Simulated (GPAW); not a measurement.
# S/Mo(100): work function by functional and basis, part 2 of 2

Aim: the work function of both faces of S/Mo(100), and its spread over functionals and bases.

GPAW 26.7.0; GPAW, PAW setups; slab in vacuum, relaxation (the session's first sound run).

So far, upper work function (eV): step 2 (relaxing the atoms, PBE, GPAW) 5.47; step 4 (self-consistent run: xc = "LDA") 5.67; step 5 (self-consistent run: xc = "vdW-DF2", GPAW, PAW setups, GPAW) 5.85; step 6 (OptPBE vdW: xc = "optPBE-vdW", GPAW, PAW setups, GPAW) 5.68; step 7 (self-consistent run: xc = "revPBE") 5.38.

### 8. Self-consistent run: xc = "RPBE"

The same geometry under RPBE, to see how far the functional moves the levels against the vacuum.

The input, run.py:

```python
import json
import numpy as np
from ase import Atoms
from gpaw import GPAW, PW

slab = Atoms(
    ['Mo', 'Mo', 'Mo', 'Mo', 'Mo', 'S'],
    positions=[
        [0.00000, 0.00000, 8.00000],
        [1.57500, 1.57500, 9.57500],
        [0.00000, 0.00000, 11.15000],
        [1.57500, 1.57500, 12.75198],
        [0.00000, 0.00000, 14.35377],
        [0.00000, 0.00000, 16.49865]],
    cell=[[3.15, 0.0, 0.0], [0.0, 3.15, 0.0], [0.0, 0.0, 25.0195]],
    pbc=[True, True, False])

slab.calc = GPAW(mode=PW(400), xc='RPBE', kpts={'size': (10, 10, 1), 'gamma': True},
                 occupations={'name': 'fermi-dirac', 'width': 0.1}, nbands='160%',
                 convergence={'density': 1e-05}, maxiter=200,
                 poissonsolver={'dipolelayer': 'xy'},
                 symmetry={'tolerance': 1e-3}, txt='slab.txt')
result = {}
energy = slab.get_potential_energy()
fermi = slab.calc.get_fermi_level()
v = slab.calc.get_electrostatic_potential().mean((0, 1)) - fermi
n = slab.calc.get_pseudo_density().mean((0, 1))
L = slab.cell[2, 2]
z = np.arange(len(v)) * L / len(v)
low, high = slab.positions[:, 2].min(), slab.positions[:, 2].max()
below, above = np.interp([low - 5.8, high + 5.8], z, v)
slopes = [np.interp(x, z, np.gradient(v, z)) for x in (low - 5.8, high + 5.8)]
eps = np.array([[slab.calc.get_eigenvalues(k, s) for k in range(len(slab.calc.get_ibz_k_points()))]
                for s in range(slab.calc.get_number_of_spins())]) - fermi
top, bottom = eps[eps < 0].max(), eps[eps > 0].min()
dipole = slab.get_dipole_moment()[2]
print(f'energy {energy:.4f} eV, Fermi level {fermi:.4f} eV, dipole {dipole:.5f} e A')
print(f'potential 5.8 A off the faces, from the Fermi level: lower {below:.4f} eV, upper {above:.4f} eV')
print(f'slope of the potential there: lower {slopes[0]:.5f}, upper {slopes[1]:.5f} eV/A')
print(f'nearest levels on the mesh: {top:.4f} and {bottom:.4f} eV')
print('magnetic moment', round(slab.get_magnetic_moment(), 3))
result.update(energy=energy, fermi=fermi, dipole=dipole, below=below, above=above, slopes=slopes, edges=[top, bottom],
              z=z.tolist(), v=v.tolist(), n=n.tolist(), positions=slab.positions.tolist(),
              forces=slab.get_forces(apply_constraint=False).tolist(), moments=slab.get_magnetic_moments().tolist())
json.dump(result, open('result.json', 'w'))
```

Launch:

```
> OMP_NUM_THREADS=1 OPENBLAS_NUM_THREADS=1 python run.py
```

Log:

```text
energy -54.3624 eV, Fermi level 1.9246 eV, dipole -0.08784 e A
potential 5.8 A off the faces, from the Fermi level: lower 3.7803 eV, upper 5.3828 eV
slope of the potential there: lower -0.00048, upper 0.00023 eV/A
nearest levels on the mesh: -0.0069 and 0.0534 eV
magnetic moment 0.0
```

Wall time 3.6 min (1 thread of Arm Neoverse V1, shared host); peak memory 0.29 GiB.

Numbers from this step:

* dipole along the normal: -0.08784 e·Å
* levels nearest the Fermi level on the mesh: -0.006877, 0.05338 eV from the Fermi level
* upper work function: 5.383 eV
* lower work function: 3.780 eV

The upper face's work function is 5.383 eV, against 5.468 eV in the first plane-wave PBE run at this geometry.

### 9. Real-space grid: mode = "fd"

A real-space grid is a second complete basis, so it checks the plane-wave result.

run.py, as its differences from that of step 8:

```diff
@@ -3,3 +3,3 @@
 from ase import Atoms
-from gpaw import GPAW, PW
+from gpaw import GPAW
 
@@ -17,3 +17,3 @@
 
-slab.calc = GPAW(mode=PW(400), xc='RPBE', kpts={'size': (10, 10, 1), 'gamma': True},
+slab.calc = GPAW(mode='fd', h=0.18, xc='PBE', kpts={'size': (10, 10, 1), 'gamma': True},
                  occupations={'name': 'fermi-dirac', 'width': 0.1}, nbands='160%',
```

Log:

```text
energy -57.4693 eV, Fermi level -4.7109 eV, dipole -0.08275 e A
potential 5.8 A off the faces, from the Fermi level: lower 3.9562 eV, upper 5.4656 eV
slope of the potential there: lower -0.00024, upper 0.00000 eV/A
nearest levels on the mesh: -0.0106 and 0.0580 eV
magnetic moment 0.0
```

It took 17 min on 1 thread; peak memory 1.2 GiB.

This step gave:

```
dipole along the normal                    : -0.08275 e·Å
levels nearest the Fermi level on the mesh : -0.01057, 0.05796 eV from the Fermi level
upper work function                        : 5.466 eV
lower work function                        : 3.956 eV
```

Table of electrostatic potential energy of an electron (without an applied field's), less the Fermi level, planar mean by z:

```tsv
z (Å)	electrostatic potential energy of an electron (without an applied field's), less the Fermi level, planar mean (eV)
0.0	4.71
0.5	3.96
1.0	3.96
1.5	3.96
2.0	3.96
2.5	3.96
3.0	3.96
3.5	3.95
4.0	3.95
4.5	3.94
5.0	3.90
5.5	3.80
6.0	3.49
6.5	2.59
7.0	-0.124
7.5	-8.64
8.0	-19.0
8.5	-10.5
9.0	-9.14
9.5	-19.2
10.0	-12.5
10.5	-8.64
11.0	-18.5
11.5	-14.1
12.0	-7.40
12.5	-16.2
13.0	-16.4
13.5	-7.35
14.0	-13.8
14.5	-18.0
15.0	-5.07
15.5	1.34
16.0	-3.23
16.5	-15.5
17.0	-3.24
17.5	3.55
18.0	5.08
18.5	5.39
19.0	5.45
19.5	5.46
20.0	5.46
20.5	5.47
21.0	5.47
21.5	5.47
22.0	5.47
22.5	5.47
23.0	5.47
23.5	5.47
24.0	5.47
24.5	5.47
```

The upper face's work function is 5.466 eV, against 5.468 eV in the first plane-wave PBE run at this geometry.

### 10. Atomic orbitals: mode = "lcao"

Atom-centred orbitals end a few angstrom from the surface, which tests how much the density's tail matters.

run.py, as its differences from that of step 9:

```diff
@@ -17,4 +17,4 @@
 
-slab.calc = GPAW(mode='fd', h=0.18, xc='PBE', kpts={'size': (10, 10, 1), 'gamma': True},
-                 occupations={'name': 'fermi-dirac', 'width': 0.1}, nbands='160%',
+slab.calc = GPAW(mode='lcao', basis='dzp', h=0.18, xc='PBE', kpts={'size': (10, 10, 1), 'gamma': True},
+                 occupations={'name': 'fermi-dirac', 'width': 0.1}, nbands='120%',
                  convergence={'density': 1e-05}, maxiter=200,
```

Log:

```text
energy -54.2361 eV, Fermi level -4.6705 eV, dipole -0.08100 e A
potential 5.8 A off the faces, from the Fermi level: lower 3.9318 eV, upper 5.4092 eV
slope of the potential there: lower -0.00004, upper 0.00000 eV/A
nearest levels on the mesh: -0.0091 and 0.0524 eV
magnetic moment 0.0
```

Elapsed: 33 min, on 1 thread; peak memory 0.47 GiB.

Numbers from this step:

| Quantity | Value |
| --- | --- |
| dipole along the normal | -0.08100 e·Å |
| levels nearest the Fermi level on the mesh | -0.009123, 0.05243 eV from the Fermi level |
| upper work function | 5.409 eV |
| lower work function | 3.932 eV |

Table of electrostatic potential energy of an electron (without an applied field's), less the Fermi level, planar mean by z:

z (Å), electrostatic potential energy of an electron (without an applied field's), less the Fermi level, planar mean (eV) and a bar from the least value:
```
      0.0        4.7 #############################
      0.5        3.9 ############################
      1.0        3.9 ############################
      1.5        3.9 ############################
      2.0        3.9 ############################
      2.5        3.9 ############################
      3.0        3.9 ############################
      3.5        3.9 ############################
      4.0        3.9 ############################
      4.5        3.9 ############################
      5.0        3.9 ############################
      5.5        3.8 ############################
      6.0        3.5 ############################
      6.5        2.6 ###########################
      7.0       -0.1 #######################
      7.5       -8.6 #############
      8.0      -19.0 
      8.5      -10.6 ###########
      9.0       -9.2 ############
      9.5      -19.3 
     10.0      -12.6 ########
     10.5       -8.7 #############
     11.0      -18.5 #
     11.5      -14.1 ######
     12.0       -7.4 ##############
     12.5      -16.3 ####
     13.0      -16.4 ###
     13.5       -7.4 ##############
     14.0      -13.9 ######
     14.5      -18.0 #
     15.0       -5.1 #################
     15.5        1.2 #########################
     16.0       -3.3 ###################
     16.5      -15.5 #####
     17.0       -3.3 ###################
     17.5        3.5 ############################
     18.0        5.0 ##############################
     18.5        5.3 ##############################
     19.0        5.4 ##############################
     19.5        5.4 ##############################
     20.0        5.4 ##############################
     20.5        5.4 ##############################
     21.0        5.4 ##############################
     21.5        5.4 ##############################
     22.0        5.4 ##############################
     22.5        5.4 ##############################
     23.0        5.4 ##############################
     23.5        5.4 ##############################
     24.0        5.4 ##############################
     24.5        5.4 ##############################
```

The upper face's work function is 5.409 eV, against 5.468 eV in the first plane-wave PBE run at this geometry.

### 11. Cost and result by level

Times are for 1 thread of Arm Neoverse V1, shared host. The series side by side:

```tsv
no.	run	upper work function (eV)	lower work function (eV)	time	memory (GiB)
1	pw	5.468	3.956	4.2 min	0.29
2	LDA	5.675	4.276	4 min	0.29
3	vdW DF2	5.850	4.399	3.4 min	0.43
4	optPBE vdW	5.677	4.190	3.5 min	0.43
5	revPBE	5.379	3.802	3.5 min	0.29
6	RPBE	5.383	3.780	3.6 min	0.29
7	fd	5.466	3.956	17 min	1.2
8	lcao	5.409	3.932	33 min	0.47
```

### 12. Side by side

Results and costs are gathered.

This step: comparison of work functions, dipole and cost (GPAW 26.7.0).

Ladder, by row:

```tsv
step	code	work function, upper (eV)	work function, lower (eV)	dipole (e Å)	wall time (s)	peak memory (GiB)	threads
pw	GPAW	5.468	3.956	-0.08284	250.3	0.29	1
LDA	GPAW	5.675	4.276	-0.07668	240.8	0.29	1
vdW-DF2	GPAW	5.85	4.399	-0.07953	206.6	0.43	1
optPBE-vdW	GPAW	5.677	4.19	-0.08148	212	0.43	1
revPBE	GPAW	5.379	3.802	-0.08644	208.6	0.29	1
RPBE	GPAW	5.383	3.78	-0.08784	213.1	0.29	1
fd	GPAW	5.466	3.956	-0.08275	1021	1.19	1
lcao	GPAW	5.409	3.932	-0.081	2000	0.47	1
```

### 13. Outcome

- work function, upper and lower face: 5.468 and 3.956 eV
- dipole along the normal: -0.0828 e Å

**Reading.** With plane waves and PBE the work function is 5.47 eV on the upper face and 3.96 eV on the lower. The two faces differ by 1.5 eV, the step that the slab's dipole makes (e p/(ε0 A) gives 1.5 eV), so the dipole layer is needed. Over the sound runs of the table the upper face's work function spans 5.379 (revPBE) to 5.850 eV (vdW-DF2). The cell of 9.92 Å² holds one S, started on one chosen site; other sites and coverages weren't tried. The in-plane lattice was kept as typed, which isn't the functional's own and leaves some strain; spin-orbit coupling and temperature are left out.

[Logs are printed without paths, hosts, clocks, repeated set-up lines and the standing remarks that a program may print on its own settings, such as how far it seeks lower states.]

[Hosts, paths, dates, database ids (printed as entryN), source tags and the programs' standing remarks are cut or masked in the printed files.]
